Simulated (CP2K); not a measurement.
## Core excitations of 3-formylthiophene

Aim: the absorption lines of gas-phase 3-formylthiophene (S L₂,₃ edge), atom by atom, and how they depend on functional, basis and the core-level correction.

Method: linear-response TDDFT with core-valence separation, all-electron GAPW, in CP2K 2026.2.

Most raw output is cut from this account.

**1. The starting structure**

Bond lengths: O1–C2 1.227 Å, C2–C3 1.454 Å, C3–C4 1.433 Å, C4–C5 1.377 Å, C5–S6 1.709 Å, C3–C7 1.382 Å, S6–C7 1.712 Å, C2–H8 1.103 Å, C4–H9 1.085 Å, C5–H10 1.082 Å, C7–H11 1.082 Å. Angles: O1–C2–C3 123.5°, O1–C2–H8 120.7°, C3–C2–H8 115.8°, C2–C3–C4 125.7°, C2–C3–C7 123.3°, C4–C3–C7 110.9°, C3–C4–C5 112.7°, C3–C4–H9 124.0°, C5–C4–H9 123.4°, C4–C5–S6 111.9°, C4–C5–H10 127.8°, S6–C5–H10 120.3°, C5–S6–C7 91.8°, C3–C7–S6 112.6°.

**2. Relaxing the start structure**

The start structure is a rough guess, built from the bonding pattern.

The input, run.inp:

```
&GLOBAL
  PROJECT mol
  RUN_TYPE GEO_OPT
  PRINT_LEVEL LOW
  PREFERRED_DIAG_LIBRARY SCALAPACK
&END GLOBAL
&MOTION
  &GEO_OPT
    OPTIMIZER BFGS
    MAX_ITER 60
    MAX_FORCE 6.0E-4
    MAX_DR 6.0E-3
    RMS_DR 3.0E-3
  &END GEO_OPT
&END MOTION
&FORCE_EVAL
  &DFT
    BASIS_SET_FILE_NAME BASIS_MOLOPT_UZH
    POTENTIAL_FILE_NAME POTENTIAL_UZH
    CHARGE 0
    &MGRID
      CUTOFF 320
      REL_CUTOFF 40
    &END MGRID
    &SCF
      EPS_SCF 1.0E-6
      MAX_SCF 60
    &END SCF
    &XC
      &XC_FUNCTIONAL PBE
      &END XC_FUNCTIONAL
    &END XC
  &END DFT
  &SUBSYS
    &CELL
      ABC 13 13 13
      PERIODIC XYZ
    &END CELL
    &TOPOLOGY
      &CENTER_COORDINATES
      &END CENTER_COORDINATES
    &END TOPOLOGY
    &COORD
      O    -2.353200   -1.244300    0.423300
      C    -1.860900   -0.143200    0.199600
      C    -0.434000    0.077500    0.028700
      C     0.582800   -0.930600    0.094300
      C     1.846900   -0.422800   -0.107300
      S     1.822000    1.264800   -0.376200
      C     0.117400    1.319400   -0.223300
      H    -2.498900    0.753200    0.116000
      H     0.384700   -1.980400    0.281900
      H     2.784600   -0.962000   -0.109500
      H    -0.391600    2.268400   -0.327500
    &END COORD
    &KIND O
      BASIS_SET TZV2P-MOLOPT-PBE-GTH-q6
      POTENTIAL GTH-PBE-q6
    &END KIND
    &KIND C
      BASIS_SET TZV2P-MOLOPT-PBE-GTH-q4
      POTENTIAL GTH-PBE-q4
    &END KIND
    &KIND S
      BASIS_SET TZV2P-MOLOPT-PBE-GTH-q6
      POTENTIAL GTH-PBE-q6
    &END KIND
    &KIND H
      BASIS_SET TZV2P-MOLOPT-PBE-GTH-q1
      POTENTIAL GTH-PBE-q1
    &END KIND
  &END SUBSYS
&END FORCE_EVAL
```

Run with:

```
$ OMP_NUM_THREADS=2 cp2k.psmp -i run.inp -o run.out
```

Wall time 5.2 min (2 threads of Arm Neoverse V1, shared host); peak memory 1.2 GiB.

The optimisation converged. Bond lengths (Å): O1–C2 1.228, C2–C3 1.468, C3–C4 1.431, C3–C7 1.388, C4–C5 1.370, C5–S6 1.728, S6–C7 1.705, C–H 1.086 to 1.118.

**3. S L₂,₃ edge, PBEh(45%), aug-cc-pVDZ**

One atom of each bonding pattern is excited: S6 (bonded to 2 C).

The input, run.inp:

```
&GLOBAL
  PROJECT mol
  RUN_TYPE ENERGY
  PRINT_LEVEL LOW
  PREFERRED_DIAG_LIBRARY SCALAPACK
&END GLOBAL
&FORCE_EVAL
  &DFT
    BASIS_SET_FILE_NAME EMSL_BASIS_SETS
    POTENTIAL_FILE_NAME POTENTIAL
    AUTO_BASIS RI_XAS MEDIUM
    CHARGE 0
    &MGRID
      CUTOFF 300
      REL_CUTOFF 50
      NGRIDS 5
    &END MGRID
    &QS
      METHOD GAPW
    &END QS
    &POISSON
      PERIODIC NONE
      PSOLVER WAVELET
    &END POISSON
    &SCF
      SCF_GUESS ATOMIC
      EPS_SCF 1.0E-07
      MAX_SCF 60
    &END SCF
    &RELATIVISTIC
      METHOD ZORA
      ZORA_TYPE MP
      TRANSFORMATION ATOM
    &END RELATIVISTIC
    &XC
      &XC_FUNCTIONAL
        &HYB_GGA_XC_PBEH
          _BETA 0.45
        &END HYB_GGA_XC_PBEH
      &END XC_FUNCTIONAL
      &HF
        FRACTION 0.45
        &MEMORY
          MAX_MEMORY 4800
        &END MEMORY
      &END HF
    &END XC
    &XAS_TDP
      &DONOR_STATES
        DEFINE_EXCITED BY_INDEX
        ATOM_LIST 6
        STATE_TYPES 2p
        N_SEARCH 11
        LOCALIZE
      &END DONOR_STATES
      TAMM_DANCOFF T
      N_EXCITED 16
      EXCITATIONS RCS_SINGLET
      EXCITATIONS RCS_TRIPLET
      SOC
      GRID S 150 200
      &KERNEL
        RI_REGION 3
        &XC_FUNCTIONAL
          &HYB_GGA_XC_PBEH
            _BETA 0.45
          &END HYB_GGA_XC_PBEH
        &END XC_FUNCTIONAL
        &EXACT_EXCHANGE
          FRACTION 0.45
        &END EXACT_EXCHANGE
      &END KERNEL
    &END XAS_TDP
    &LOCALIZE
    &END LOCALIZE
  &END DFT
  &SUBSYS
    &CELL
      ABC 14 14 14
      PERIODIC NONE
    &END CELL
    &TOPOLOGY
      &CENTER_COORDINATES
      &END CENTER_COORDINATES
    &END TOPOLOGY
    &COORD
      O    -2.393160   -1.220121    0.390791
      C    -1.859509   -0.132471    0.187668
      C    -0.415152    0.075554    0.027357
      C     0.585361   -0.944691    0.101941
      C     1.848506   -0.450528   -0.092618
      S     1.829273    1.254776   -0.368970
      C     0.131746    1.325978   -0.225595
      H    -2.476967    0.796253    0.109538
      H     0.352815   -1.989449    0.292135
      H     2.793652   -0.985086   -0.092594
      H    -0.396565    2.269785   -0.329653
    &END COORD
    &KIND O
      BASIS_SET aug-cc-pVDZ
      POTENTIAL ALL
    &END KIND
    &KIND C
      BASIS_SET aug-cc-pVDZ
      POTENTIAL ALL
    &END KIND
    &KIND S
      BASIS_SET aug-cc-pVDZ
      POTENTIAL ALL
    &END KIND
    &KIND H
      BASIS_SET aug-cc-pVDZ
      POTENTIAL ALL
    &END KIND
  &END SUBSYS
&END FORCE_EVAL
```

Run time: 1.8 min. Hardware: 2 threads; peak memory 2.4 GiB.

201 basis functions. The leading line of an atom is its first one with 35 % of the strongest within 2.5 eV of its lowest line over the strength cut. The first lines with a strength over 0.0003, states within 0.01 eV together:

| atom | energy (eV) | states | strength, one atom |
| --- | --- | --- | --- |
| S6 (bonded to 2 C) | 164.14 | 1 | 0.0003 |
|  | 164.65 | 1 | 0.0022 |
|  | 164.93 | 1 | 0.0018 |
|  | 165.73 | 2 | 0.0017 |
|  | 166.04 | 1 | 0.0035 |
|  | 166.20 | 1 | 0.0010 |
|  | 166.24 | 4 | 0.0007 |

Broadened with Gaussians of full width 0.5 eV, alike atoms added (oscillator strength per eV; rows of zeros left out):

| E (eV) | sum |
| --- | --- |
| 164.00 | 0.001 |
| 164.25 | 0.002 |
| 164.50 | 0.004 |
| 164.75 | 0.006 |
| 165.00 | 0.005 |
| 165.25 | 0.002 |
| 165.50 | 0.003 |
| 165.75 | 0.006 |
| 166.00 | 0.010 |
| 166.25 | 0.010 |
| 166.50 | 0.016 |
| 166.75 | 0.023 |
| 167.00 | 0.012 |
| 167.25 | 0.004 |
| 167.50 | 0.007 |
| 167.75 | 0.016 |
| 168.00 | 0.014 |
| 168.25 | 0.010 |
| 168.50 | 0.005 |
| 168.75 | 0.003 |
| 169.00 | 0.004 |
| 169.25 | 0.004 |
| 169.50 | 0.004 |
| 169.75 | 0.004 |
| 170.00 | 0.006 |
| 170.25 | 0.004 |
| 170.50 | 0.001 |
| 170.75 | 0.001 |
| 171.00 | 0.002 |

**4. GW2X correction, S L₂,₃ edge**

Changed: GW2X switched on. The orbitals of the earlier run with this functional and basis are copied in, so most of the SCF is skipped.

Changes to run.inp since step 3:

```diff
@@ -25,3 +25,3 @@
     &SCF
-      SCF_GUESS ATOMIC
+      SCF_GUESS RESTART
       EPS_SCF 1.0E-07
@@ -72,2 +72,4 @@
       &END KERNEL
+      &GW2X
+      &END GW2X
     &END XAS_TDP
```

The job ended after 36 s (2 threads; peak memory 2.5 GiB).

The closing ENERGY line (-665.761 Ha) differs from the SCF total energy (-667.675 Ha); it is printed after the GW2X step and isn't used here.

The lowest line over the strength cut lies at 167.08 eV, against 164.14 eV (PBEh(45%), aug-cc-pVDZ).

Core ionisation energies at this level: S6 171.73/171.82/172.88 eV; the 2p½ level lies 1.10 eV above the 2p3/2 pair.

**5. Another functional, S L₂,₃ edge**

Changed: functional from PBEh(45%) to BHandHLYP.

Changes to run.inp since step 3:

```diff
@@ -36,8 +36,7 @@
       &XC_FUNCTIONAL
-        &HYB_GGA_XC_PBEH
-          _BETA 0.45
-        &END HYB_GGA_XC_PBEH
+        &HYB_GGA_XC_BHANDHLYP
+        &END HYB_GGA_XC_BHANDHLYP
       &END XC_FUNCTIONAL
       &HF
-        FRACTION 0.45
+        FRACTION 0.5
         &MEMORY
@@ -64,8 +63,7 @@
         &XC_FUNCTIONAL
-          &HYB_GGA_XC_PBEH
-            _BETA 0.45
-          &END HYB_GGA_XC_PBEH
+          &HYB_GGA_XC_BHANDHLYP
+          &END HYB_GGA_XC_BHANDHLYP
         &END XC_FUNCTIONAL
         &EXACT_EXCHANGE
-          FRACTION 0.45
+          FRACTION 0.5
         &END EXACT_EXCHANGE
```

Elapsed: 1.8 min, on 2 threads; peak memory 2.4 GiB.

The lowest line over the strength cut lies at 165.78 eV, against 164.14 eV (PBEh(45%), aug-cc-pVDZ).

**6. GW2X on another functional, S L₂,₃ edge**

Changed: functional from PBEh(45%) to BHandHLYP and GW2X switched on. The orbitals of the earlier run with this functional and basis are copied in, so most of the SCF is skipped.

Changes to run.inp since step 3:

```diff
@@ -25,3 +25,3 @@
     &SCF
-      SCF_GUESS ATOMIC
+      SCF_GUESS RESTART
       EPS_SCF 1.0E-07
@@ -36,8 +36,7 @@
       &XC_FUNCTIONAL
-        &HYB_GGA_XC_PBEH
-          _BETA 0.45
-        &END HYB_GGA_XC_PBEH
+        &HYB_GGA_XC_BHANDHLYP
+        &END HYB_GGA_XC_BHANDHLYP
       &END XC_FUNCTIONAL
       &HF
-        FRACTION 0.45
+        FRACTION 0.5
         &MEMORY
@@ -64,10 +63,11 @@
         &XC_FUNCTIONAL
-          &HYB_GGA_XC_PBEH
-            _BETA 0.45
-          &END HYB_GGA_XC_PBEH
+          &HYB_GGA_XC_BHANDHLYP
+          &END HYB_GGA_XC_BHANDHLYP
         &END XC_FUNCTIONAL
         &EXACT_EXCHANGE
-          FRACTION 0.45
+          FRACTION 0.5
         &END EXACT_EXCHANGE
       &END KERNEL
+      &GW2X
+      &END GW2X
     &END XAS_TDP
```

Wall time 36 s (2 threads); peak memory 2.5 GiB.

The closing ENERGY line (-665.762 Ha) differs from the SCF total energy (-667.914 Ha); it is printed after the GW2X step and isn't used here.

The lowest line over the strength cut lies at 167.36 eV, against 164.14 eV (PBEh(45%), aug-cc-pVDZ).

Core ionisation energies at this level: S6 171.77/171.86/172.93 eV; the 2p½ level lies 1.11 eV above the 2p3/2 pair.

**7. Another basis, S L₂,₃ edge**

Changed: basis from aug-cc-pVDZ to aug-pc-1.

Changes to run.inp since step 3:

```diff
@@ -99,3 +99,3 @@
     &KIND O
-      BASIS_SET aug-cc-pVDZ
+      BASIS_SET aug-pc-1
       POTENTIAL ALL
@@ -103,3 +103,3 @@
     &KIND C
-      BASIS_SET aug-cc-pVDZ
+      BASIS_SET aug-pc-1
       POTENTIAL ALL
@@ -107,3 +107,3 @@
     &KIND S
-      BASIS_SET aug-cc-pVDZ
+      BASIS_SET aug-pc-1
       POTENTIAL ALL
@@ -111,3 +111,3 @@
     &KIND H
-      BASIS_SET aug-cc-pVDZ
+      BASIS_SET aug-pc-1
       POTENTIAL ALL
```

It took 1.7 min on 2 threads; peak memory 2.4 GiB.

The lowest line over the strength cut lies at 163.60 eV, against 164.14 eV (PBEh(45%), aug-cc-pVDZ).

| atom | energy (eV) | states | strength, one atom |
| --- | --- | --- | --- |
| S6 (bonded to 2 C) | 163.60 | 1 | 0.0004 |
|  | 163.99 | 1 | 0.0027 |
|  | 164.29 | 1 | 0.0023 |
|  | 164.71 | 2 | 0.0003 |

**8. A changed run, S L₂,₃ edge**

In this try the input is made faulty on purpose, to show what that does.

Changes to run.inp since step 3:

```diff
@@ -25,3 +25,3 @@
     &SCF
-      SCF_GUESS ATOMIC
+      SCF_GUESS RESTART
       EPS_SCF 1.0E-07
@@ -56,3 +56,3 @@
       TAMM_DANCOFF T
-      N_EXCITED 16
+      N_EXCITED 2
       EXCITATIONS RCS_SINGLET
```

Elapsed: 33 s, on 2 threads; peak memory 2.4 GiB; 56 s of CPU time.

The input has a fault: far too few excited states. The lowest line over the strength cut lies at 164.14 eV, against 164.14 eV (PBEh(45%), aug-cc-pVDZ).

| atom | energy (eV) | states | strength, one atom |
| --- | --- | --- | --- |
| S6 (bonded to 2 C) | 164.14 | 1 | 0.0003 |
|  | 164.65 | 1 | 0.0022 |
|  | 164.94 | 1 | 0.0019 |
|  | 165.73 | 2 | 0.0017 |

**9. The S L₂,₃ edge level by level**

| level | exact exchange (%) | S6 (eV) |
| --- | --- | --- |
| PBEh(45%) | 45 | 164.7 |
| BHandHLYP | 50 | 165.8 |
| PBEh(45%) + GW2X | 45 | 167.7 |
| BHandHLYP + GW2X | 50 | 167.4 |

First maxima of the broadened partial spectra.

**10. Outcome**

```yaml
s_l_edge_leading_lines_pbeh_45_gw2x: S6 167.61 eV
```

**Reading.** Lines are vertical, at one geometry, with no vibrational structure. GW2X ionisation energies and lines can be off by 1 to 2 eV either way, and a good line position may hide errors that cancel. Rydberg lines, and the discretised continuum above threshold, depend on the basis and the box.

[Logs are printed without paths, hosts, clocks, repeated set-up lines and the standing remarks that a program may print on its own settings, such as how far it seeks lower states.]

[Hosts, paths, dates, database ids (printed as entryN), source tags and the programs' standing remarks are cut or masked in the printed files.]
